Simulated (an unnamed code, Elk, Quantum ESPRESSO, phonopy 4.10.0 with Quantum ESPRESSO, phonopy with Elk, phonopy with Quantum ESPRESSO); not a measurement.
# Ca3Si (Pm-3m): zone-centre modes from displaced atoms

Aim: the zone-centre modes of Ca3Si (Pm-3m) from the forces on displaced atoms, in more than one program.

Calculated with Quantum ESPRESSO 7.5; DFT LDA, scalar-relativistic, plane waves, PseudoDojo norm-conserving pseudopotentials (first level).

The structure was built from a prototype and need not be the compound's stable phase.

### Step 1. Set-up

Symmetry: Pm-3m, No. 221, cubic system. The conventional cell has a = 5.134 Å, b = 5.134 Å, c = 5.134 Å, α = 90.00°, β = 90.00°, γ = 90.00°. Nearest to Si lie 12 Ca at 3.63 Å. Ca has 8 Ca at 3.63 Å and 4 Si at 3.63 Å nearest. Farther neighbours are not listed.

### Step 2. A first look

A cheap run with smearing and empty bands tells whether the crystal has a gap, which sets the smearing width and the k meshes later on.

This step: DFT LDA, scalar-relativistic, plane waves, PAW; PAW set soft_1 (unnamed code).

File input.yaml:

```yaml
crystal:
  lattice:
    - [5.13448373, 0.0, 0.0]
    - [0.0, 5.13448373, 0.0]
    - [0.0, 0.0, 5.13448373]
  atoms:
    - { symbol: Si, position: [0.0, 0.0, 0.0] }
    - { symbol: Ca, position: [0.0, 0.5, 0.5] }
    - { symbol: Ca, position: [0.5, 0.0, 0.5] }
    - { symbol: Ca, position: [0.5, 0.5, 0.0] }
kpoints:
  mp_grid: { grid: [4, 4, 4] }
hamiltonian:
  xc: lda
  pseudopotentials: { kind: paw, paw: { folder: soft_1 }, xc_functional: pbe }
scf:
  occupations: { method: gaussian, width: 0.1 }
output:
  forces: true
  stress: true
  eigenvalues: true
```

Started as:

```bash
$ dft run input.yaml --threads 2 --pin off --max-ram 5120MiB --backend cpu --events-out ev --progress --plain --runs-dir out
```

Numbers of over 12 decimals in the logs are rounded to 6 here.

Log:

```text
Engine: dft, x86_64-unknown-linux-gnu
Pseudopotentials: kind: paw
Pseudopotential: Si, paw, valence charge 4, recommended cutoff 420 eV (normal), soft_1/Si.paw
Pseudopotential: Ca, paw, valence charge 10, recommended cutoff 420 eV (normal), soft_1/Ca.paw
Functional definition: SPW92
  exchange = slater_x
  correlation = pw_c
Crystal: 4 atoms, lattice volume = 135.360 Å³
Basis set: ecut = 420 eV, 2601 PW (Γ)
Bands: 21, of which v1, the nominal top of the filled ones, is band 17 counted from 1 (16 counted from 0)
Symmetry: 48 space group operations
Space group: Pm-3m (ITA 221), of the structure as read, at distance tolerance 5.1e-5 Å
k-points: 10 of 64
Non-local potential: Si, projectors of the file, l = 0: 2, l = 1: 2, l = 2: 1
Non-local potential: Ca, projectors of the file, l = 0: 3, l = 1: 2, l = 2: 2
PAW form: soft (Blöchl's): semilocal exchange-correlation on the pseudo side does not see the compensation charge
[...]
E_smearing   = -0.006449  (= −TS)
  E_closure    = 0.000000  (closes the sum)
  Σ components = -5926.774838   (vs F -5926.774838, Δ=0.00e0)
--- Forces (eV/Å), atoms counted from 1 ---
  atom   1  Si     0.00000000    -0.00000000     0.00000000
  atom   2  Ca     0.00000000    -0.00000000     0.00000000
  atom   3  Ca     0.00000000    -0.00000000     0.00000000
  atom   4  Ca     0.00000000     0.00000000     0.00000000
  max |Σ_I F_I| component: 1.05e-28 eV/Å
--- Stress (GPa, compression-positive) ---
       -6.183062       0.000000       0.000000
        0.000000      -6.183062       0.000000
       -0.000000       0.000000      -6.183062
  P = ⅓ Tr σ = -6.1831 GPa (-61.831 kbar)
--- Band table (eV; the first three rows and the last of 10) ---
  k-point 0: bands = [... 13 lower, 3.1606, 5.0272, 5.0272, 5.0272, 5.4753, 5.4753, 6.1614, 6.1614]
  k-point 1: bands = [... 13 lower, 2.7613, 4.4056, 4.8429, 4.8429, 5.8448, 6.3284, 6.4136, 6.4439]
  k-point 2: bands = [... 13 lower, 2.1686, 4.7028, 4.7028, 4.8807, 6.0159, 6.4121, 6.5636, 6.7430]
  k-point 9: bands = [... 13 lower, 4.0512, 4.0512, 4.0512, 4.7059, 4.7059, 4.7059, 5.5457, 7.6584]
[key lines of the parts left out:]
SCF converged after 8 iterations
Free energy (F): -5926.774838 eV
Fermi energy:    5.044469 eV
```

Elapsed: 7.1 s, on 2 threads of AMD EPYC 7R13 (Zen 3), shared host; peak memory 0.45 GiB.

Worked out from the results:

- pressure: -6.183 GPa
- volume per atom: 33.84 Å³
- gap on the k-mesh: 0 eV

No gap opens on this mesh, so smearing is kept; the start stands at -6.2 GPa.

### Step 3. Relaxing the cell, Quantum ESPRESSO LDA

A level has its own equilibrium cell, which is sought here; levels that aren't relaxed below take the first one's cell. Plane waves with PseudoDojo NC potentials: the basis doesn't move with the atoms and converges with the cutoff.

This step: DFT LDA, scalar-relativistic, plane waves, PseudoDojo norm-conserving pseudopotentials (Quantum ESPRESSO 7.5).

File relax.py:

```python
import os
import numpy as np
from ase.io import read, write
from ase.calculators.espresso import Espresso, EspressoProfile
from ase.constraints import FixSymmetry
from ase.optimize import BFGS
from ase.filters import FrechetCellFilter

def calculator(label):
    return Espresso(profile=EspressoProfile(command='mpirun -n 2 pw.x -nk 2', pseudo_dir=os.path.abspath('pseudo')), directory=label,
                    pseudopotentials={'Si': 'Si.upf', 'Ca': 'Ca.upf'}, kpts=(8, 8, 8),
                    input_data=dict(ecutwfc=75.0, ecutrho=300.0, occupations='smearing', smearing='fd', degauss=0.00735, conv_thr=1e-10,
                                    mixing_beta=0.7, electron_maxstep=200, tprnfor=True, tstress=True))

atoms = read('POSCAR')
atoms.set_constraint(FixSymmetry(atoms, symprec=1e-3))
atoms.calc = calculator('relax')
opt = BFGS(FrechetCellFilter(atoms), trajectory='relax.traj')
if not opt.run(fmax=0.002, steps=80):
    raise RuntimeError('relaxation not converged')
print('cell', atoms.cell.cellpar().round(4), 'volume per atom', round(atoms.get_volume() / len(atoms), 4))
```

File POSCAR:

```
Si Ca
 1.0000000000000000
     5.1344837300000004    0.0000000000000000    0.0000000000000000
     0.0000000000000000    5.1344837300000004    0.0000000000000000
     0.0000000000000000    0.0000000000000000    5.1344837300000004
 Si  Ca 
   1   3
Direct
  0.0000000000000000  0.0000000000000000  0.0000000000000000
  0.0000000000000000  0.5000000000000000  0.5000000000000000
  0.5000000000000000  0.0000000000000000  0.5000000000000000
  0.5000000000000000  0.5000000000000000  0.0000000000000000
```

Started as:

```bash
$ python relax.py
```

Log:

```text
[clock times left out]
Step          Energy          fmax
BFGS:    0    -3273.456577        1.279419
BFGS:    1    -3273.525417        1.231659
BFGS:    2    -3274.085447        0.601694
BFGS:    3    -3274.209975        0.200575
BFGS:    4    -3274.222856        0.019142
BFGS:    5    -3274.222975        0.000472
cell [ 4.6859  4.6859  4.6859 90.     90.     90.    ] volume per atom 25.7225
```

The steps of the relaxation:

| step | energy less that of the first step (eV) | volume (Å³) |
| --- | --- | --- |
| 1 | 0.0000 | 135.36 |
| 2 | -0.0688 | 133.52 |
| 3 | -0.6289 | 114.92 |
| 4 | -0.7534 | 99.58 |
| 5 | -0.7663 | 103.21 |
| 6 | -0.7664 | 102.89 |

| conventional cell, symmetrised | before | after | change |
| --- | --- | --- | --- |
| a (Å) | 5.134 | 4.686 | -8.7 % |
| b (Å) | 5.134 | 4.686 | -8.7 % |
| c (Å) | 5.134 | 4.686 | -8.7 % |
| volume (Å³/atom) | 33.84 | 25.72 | -24.0 % |

The relaxed structure:

```
CELL_PARAMETERS angstrom
4.68588 0.00000 0.00000
0.00000 4.68588 0.00000
0.00000 0.00000 4.68588
ATOMIC_POSITIONS crystal
Si 0.00000 0.00000 0.00000
Ca 0.00000 0.50000 0.50000
Ca 0.50000 0.00000 0.50000
Ca 0.50000 0.50000 0.00000
```

Worked out from the results:

```
volume per atom : 25.72 Å³
```

The cutoff is raised for this step, since the stress converges more slowly than the forces and a low one would shrink the cell.

### Step 4. Forces on displaced atoms, Quantum ESPRESSO LDA (own cell)

At the zone centre all cells move alike, so single atoms of the unit cell are moved, by 0.01 Å along the few directions that symmetry leaves unlike.

File forces.py:

```python
import os
import numpy as np
from ase.io import read, write
from ase.calculators.espresso import Espresso, EspressoProfile
from glob import glob

def calculator(label):
    return Espresso(profile=EspressoProfile(command='mpirun -n 2 pw.x -nk 2', pseudo_dir=os.path.abspath('pseudo')), directory=label,
                    pseudopotentials={'Si': 'Si.upf', 'Ca': 'Ca.upf'}, kpts=(8, 8, 8),
                    input_data=dict(ecutwfc=60.0, ecutrho=240.0, occupations='smearing', smearing='fd', degauss=0.00735, conv_thr=1e-10,
                                    mixing_beta=0.7, electron_maxstep=200, tprnfor=True, tstress=False))

forces = []
for name in sorted(glob('POSCAR-*')):
    atoms = read(name, format='vasp')
    atoms.calc = calculator(name.replace('POSCAR', 'disp'))
    forces.append(atoms.get_forces())
    print(name, 'energy', round(atoms.get_potential_energy(), 6), 'eV  largest force', round(float(abs(forces[-1]).max()), 5), 'eV/A', flush=True)
np.save('forces.npy', np.array(forces))
```

File POSCAR:

```
Si Ca
 1.0000000000000000
     4.6858773999999990    0.0000000000000000    0.0000000000000000
     0.0000000000000000    4.6858773999999990    0.0000000000000000
     0.0000000000000000    0.0000000000000000    4.6858773999999990
 Si  Ca 
   1   3
Direct
  0.0000000000000000  0.0000000000000000  0.0000000000000000
  0.0000000000000000  0.5000000000000000  0.5000000000000000
  0.5000000000000000  0.0000000000000000  0.5000000000000000
  0.5000000000000000  0.5000000000000000  0.0000000000000000
```

File displace.py:

```python
import phonopy
from phonopy.interface.calculator import read_crystal_structure, write_supercells_with_displacements

cell, info = read_crystal_structure('POSCAR', interface_mode='vasp')
ph = phonopy.Phonopy(cell, supercell_matrix=[1, 1, 1], primitive_matrix='P')
ph.generate_displacements(distance=0.01)
write_supercells_with_displacements('vasp', ph.supercell, ph.supercells_with_displacements)
ph.save('phonopy_disp.yaml')
print(len(ph.supercells_with_displacements), 'displaced supercells of', len(ph.supercell), 'atoms')
```

Started as:

```bash
$ python displace.py
$ python forces.py
```

Log:

```text
POSCAR-001 energy -3274.212861 eV  largest force 0.0154 eV/A
POSCAR-002 energy -3274.212717 eV  largest force 0.04675 eV/A
```

The largest force components lie between 0.015 and 0.047 eV/Å.

### Step 5. Force constants by phonopy, Quantum ESPRESSO LDA (own cell)

Forces over shifts give the constants, symmetry fills in the rest, and the drift of the forces is removed so that the acoustic modes vanish at Γ.

File phonons.py:

```python
import numpy as np
import phonopy

ph = phonopy.load('phonopy_disp.yaml', produce_fc=False, is_nac=False)
f = np.load('forces.npy')
ph.forces = f - f.mean(axis=1, keepdims=True)
ph.produce_force_constants()
ph.symmetrize_force_constants()
ph.run_qpoints([[0, 0, 0]])
print('THz', np.round(ph.qpoints.frequencies[0], 3))
ph.set_irreps([0, 0, 0], degeneracy_tolerance=0.05)
ph.show_irreps()
```

Started as:

```bash
$ python phonons.py
```

Log:

```text
THz [-0.     0.     0.     3.157  3.157  3.157  3.893  3.893  3.893  7.467
  7.467  7.467]

-------------------------------
  Irreducible representations
-------------------------------
q-point: [0. 0. 0.]
Point group: m-3m
Point group at q-point: m-3m

Original rotation matrices:

     1         2         3         4         5         6
 --------  --------  --------  --------  --------  --------
  1  0  0  -1  0  0   0 -1  0   0  1  0  -1  0  0   1  0  0
  0  1  0   0 -1  0   1  0  0  -1  0  0   0 -1  0   0  1  0
  0  0  1   0  0 -1   0  0  1   0  0 -1   0  0  1   0  0 -1

     7         8         9        10        11        12
 --------  --------  --------  --------  --------  --------
  0  1  0   0 -1  0   1  0  0  -1  0  0   0 -1  0   0  1  0
 -1  0  0   1  0  0   0 -1  0   0  1  0  -1  0  0   1  0  0
  0  0  1   0  0 -1   0  0 -1   0  0  1   0  0 -1   0  0  1

    13        14        15        16        17        18
 --------  --------  --------  --------  --------  --------
 -1  0  0   1  0  0   0  1  0   0 -1  0   0  0  1   0  0 -1
  0  1  0   0 -1  0   1  0  0  -1  0  0   1  0  0  -1  0  0
  0  0 -1   0  0  1   0  0 -1   0  0  1   0  1  0   0 -1  0

    19        20        21        22        23        24
 --------  --------  --------  --------  --------  --------
  0  0  1   0  0 -1   0  0  1   0  0 -1   0  0  1   0  0 -1
  0 -1  0   0  1  0  -1  0  0   1  0  0   0  1  0   0 -1  0
  1  0  0  -1  0  0   0 -1  0   0  1  0  -1  0  0   1  0  0

    25        26        27        28        29        30
 --------  --------  --------  --------  --------  --------
  0  0 -1   0  0  1   0  0 -1   0  0  1   0  0 -1   0  0  1
  1  0  0  -1  0  0   0 -1  0   0  1  0  -1  0  0   1  0  0
  0 -1  0   0  1  0  -1  0  0   1  0  0   0  1  0   0 -1  0

    31        32        33        34        35        36
 --------  --------  --------  --------  --------  --------
  0  0 -1   0  0  1   0  1  0   0 -1  0   1  0  0  -1  0  0
[...]
37        38        39        40        41        42
 --------  --------  --------  --------  --------  --------
[...]
43        44        45        46        47        48
 --------  --------  --------  --------  --------  --------
[...]
Transformation matrix:

 1.000  0.000  0.000
 0.000  1.000  0.000
 0.000  0.000  1.000

Rotation matrices after transformation matrix:

     E         i        C4        S4       C4^2       sgh
 --------  --------  --------  --------  --------  --------
[...]
C4        S4       C4^2       sgh       C2        sgd
 --------  --------  --------  --------  --------  --------
[...]
C4^2       sgh       C2        sgd       C3        S6
 --------  --------  --------  --------  --------  --------
[...]
C2        sgd       C3        S6        C4        S4
 --------  --------  --------  --------  --------  --------
[...]
C3        S6        C2        sgd       C3        S6
 --------  --------  --------  --------  --------  --------
[...]
C4        S4        C3        S6        C4        S4
 --------  --------  --------  --------  --------  --------
[...]
0  1  0   0 -1  0   0  0  1   0  0 -1   0  0  1   0  0 -1
  1  0  0  -1  0  0   1  0  0  -1  0  0   0 -1  0   0  1  0

    C3        S6        C2        sgd       C3        S6
 --------  --------  --------  --------  --------  --------
  0 -1  0   0  1  0  -1  0  0   1  0  0   0 -1  0   0  1  0
  0  0  1   0  0 -1   0  0  1   0  0 -1   0  0 -1   0  0  1
 -1  0  0   1  0  0   0  1  0   0 -1  0   1  0  0  -1  0  0

    C2        sgd       C3        S6        C4        S4
 --------  --------  --------  --------  --------  --------
 -1  0  0   1  0  0   0  1  0   0 -1  0   1  0  0  -1  0  0
  0  0 -1   0  0  1   0  0 -1   0  0  1   0  0 -1   0  0  1
  0 -1  0   0  1  0  -1  0  0   1  0  0   0  1  0   0 -1  0

Character table:

  1 (  -0.000): T1u
    ( 3,   0.0) ( 3, 180.0) ( 1,   0.0) ( 1, 180.0) ( 1, 180.0) ( 1,   0.0)
    ( 1,   0.0) ( 1, 180.0) ( 1, 180.0) ( 1,   0.0) ( 1, 180.0) ( 1,   0.0)
    ( 1, 180.0) ( 1,   0.0) ( 1, 180.0) ( 1,   0.0) ( 0,   0.0) ( 0,   0.0)
    ( 1, 180.0) ( 1,   0.0) ( 0,   0.0) ( 0,   0.0) ( 1,   0.0) ( 1, 180.0)
    ( 0,   0.0) ( 0,   0.0) ( 1, 180.0) ( 1,   0.0) ( 0,   0.0) ( 0,   0.0)
    ( 1,   0.0) ( 1, 180.0) ( 0,   0.0) ( 0,   0.0) ( 1,   0.0) ( 1, 180.0)
    ( 0,   0.0) ( 0,   0.0) ( 1, 180.0) ( 1,   0.0) ( 0,   0.0) ( 0,   0.0)
    ( 1, 180.0) ( 1,   0.0) ( 0,   0.0) ( 0,   0.0) ( 1,   0.0) ( 1, 180.0)

  4 (   3.157): T2u
    ( 3,   0.0) ( 3, 180.0) ( 1, 180.0) ( 1,   0.0) ( 1, 180.0) ( 1,   0.0)
    ( 1, 180.0) ( 1,   0.0) ( 1, 180.0) ( 1,   0.0) ( 1,   0.0) ( 1, 180.0)
    ( 1, 180.0) ( 1,   0.0) ( 1,   0.0) ( 1, 180.0) ( 0,   0.0) ( 0,   0.0)
    ( 1,   0.0) ( 1, 180.0) ( 0,   0.0) ( 0,   0.0) ( 1, 180.0) ( 1,   0.0)
    ( 0,   0.0) ( 0,   0.0) ( 1,   0.0) ( 1, 180.0) ( 0,   0.0) ( 0,   0.0)
    ( 1, 180.0) ( 1,   0.0) ( 0,   0.0) ( 0,   0.0) ( 1, 180.0) ( 1,   0.0)
    ( 0,   0.0) ( 0,   0.0) ( 1,   0.0) ( 1, 180.0) ( 0,   0.0) ( 0,   0.0)
    ( 1,   0.0) ( 1, 180.0) ( 0,   0.0) ( 0,   0.0) ( 1, 180.0) ( 1,   0.0)

  7 (   3.893): T1u
[...]
10 (   7.467): T1u
    ( 3,   0.0) ( 3, 180.0) ( 1,   0.0) ( 1, 180.0) ( 1, 180.0) ( 1,   0.0)
    ( 1,   0.0) ( 1, 180.0) ( 1, 180.0) ( 1,   0.0) ( 1, 180.0) ( 1,   0.0)
    ( 1, 180.0) ( 1,   0.0) ( 1, 180.0) ( 1,   0.0) ( 0,   0.0) ( 0,   0.0)
    ( 1, 180.0) ( 1,   0.0) ( 0,   0.0) ( 0,   0.0) ( 1,   0.0) ( 1, 180.0)
    ( 0,   0.0) ( 0,   0.0) ( 1, 180.0) ( 1,   0.0) ( 0,   0.0) ( 0,   0.0)
    ( 1,   0.0) ( 1, 180.0) ( 0,   0.0) ( 0,   0.0) ( 1,   0.0) ( 1, 180.0)
    ( 0,   0.0) ( 0,   0.0) ( 1, 180.0) ( 1,   0.0) ( 0,   0.0) ( 0,   0.0)
    ( 1, 180.0) ( 1,   0.0) ( 0,   0.0) ( 0,   0.0) ( 1,   0.0) ( 1, 180.0)
```

Numbers from this step:

- highest optical zone-centre mode (no LO-TO term): 249.1 cm⁻¹
- lowest optical zone-centre mode: 105.3 cm⁻¹

No LO-TO term; unit eigenvectors of the mass-weighted matrix. Modes at Γ, with each element's share of the kinetic energy:

| mode | frequency (cm⁻¹) | symmetry | Si % | Ca % |
| --- | --- | --- | --- | --- |
| 1 | 0.0 | T1u | 19 | 81 |
| 2 | 0.0 | T1u | 19 | 81 |
| 3 | 0.0 | T1u | 19 | 81 |
| 4 | 105.3 | T2u | 0 | 100 |
| 5 | 105.3 | T2u | 0 | 100 |
| 6 | 105.3 | T2u | 0 | 100 |
| 7 | 129.9 | T1u | 78 | 22 |
| 8 | 129.9 | T1u | 78 | 22 |
| 9 | 129.9 | T1u | 78 | 22 |
| 10 | 249.1 | T1u | 3 | 97 |
| 11 | 249.1 | T1u | 3 | 97 |
| 12 | 249.1 | T1u | 3 | 97 |

Displacements in mode 6 (105.3 cm⁻¹), the largest set to 1:
```
Si1  0.00  0.00  0.00
Ca2  0.00 -0.06  1.00
Ca3 -0.03  0.00 -1.00
Ca4  0.03  0.06  0.00
```

Displacements in mode 12 (249.1 cm⁻¹), the largest set to 1:
```
Si1  0.00  0.02 -0.23
Ca2  0.00  0.04 -0.42
Ca3  0.00 -0.09 -0.42
Ca4  0.00  0.04  1.00
```

The lowest optical mode at Γ lies at 105 cm⁻¹.

### Step 6. Forces on displaced atoms, Elk LDA

An all-electron basis needs no pseudopotential; its forces carry a basis error. Each shift is made both ways, which removes forces left at rest.

This step: DFT LDA, all-electron LAPW, scalar-relativistic valence (Elk 11.2.3 (patched)).

File forces.py:

```python
import os
import numpy as np
from ase.io import read, write
from ase.calculators.elk import ELK, ElkProfile
from glob import glob

def calculator(label):
    return ELK(profile=ElkProfile(command='elk', sppath=os.path.abspath('species') + '/'), directory=label, tasks=[0], xctype=3, ngridk=np.array((10, 10, 10)),
               rgkmax=7.5, gmaxvr=14.0, lmaxo=8, lmaxapw=10, stype=3, swidth=0.00367, epspot=1e-8, epsengy=1e-6, maxscl=200, mixtype=3, nempty=6)

forces = []
for name in sorted(glob('POSCAR-*')):
    atoms = read(name, format='vasp')
    atoms.calc = calculator(name.replace('POSCAR', 'disp'))
    forces.append(atoms.get_forces())
    print(name, 'energy', round(atoms.get_potential_energy(), 6), 'eV  largest force', round(float(abs(forces[-1]).max()), 5), 'eV/A', flush=True)
np.save('forces.npy', np.array(forces))
```

POSCAR is that of step 4.

Edit displace.py of step 4 so:

```diff
@@ -5,3 +5,3 @@
 ph = phonopy.Phonopy(cell, supercell_matrix=[1, 1, 1], primitive_matrix='P')
-ph.generate_displacements(distance=0.01)
+ph.generate_displacements(distance=0.03, is_plusminus=True)
 write_supercells_with_displacements('vasp', ph.supercell, ph.supercells_with_displacements)
```

Started as:

```bash
$ python displace.py
$ OMP_NUM_THREADS=2 python forces.py
```

Log:

```text
POSCAR-001 energy -63277.49831 eV  largest force 0.05163 eV/A
POSCAR-002 energy -63277.498314 eV  largest force 0.05157 eV/A
POSCAR-003 energy -63277.496953 eV  largest force 0.14802 eV/A
POSCAR-004 energy -63277.496948 eV  largest force 0.14803 eV/A
```

Worked out from the results:

```yaml
net_force_left_over_by_displaced_cell: 0, 0, 0, 0 eV/Å
```

The largest force components lie between 0.052 and 0.15 eV/Å.

[end of part 1 of 2]

[Host names and launcher messages were left out of these logs when they were recorded.]

[Logs are printed without paths, hosts, clocks, repeated set-up lines and the standing remarks that a program may print on its own settings, such as how far it seeks lower states.]

[Hosts, paths, dates, database ids (printed as entryN), source tags and the programs' standing remarks are cut or masked in the printed files.]
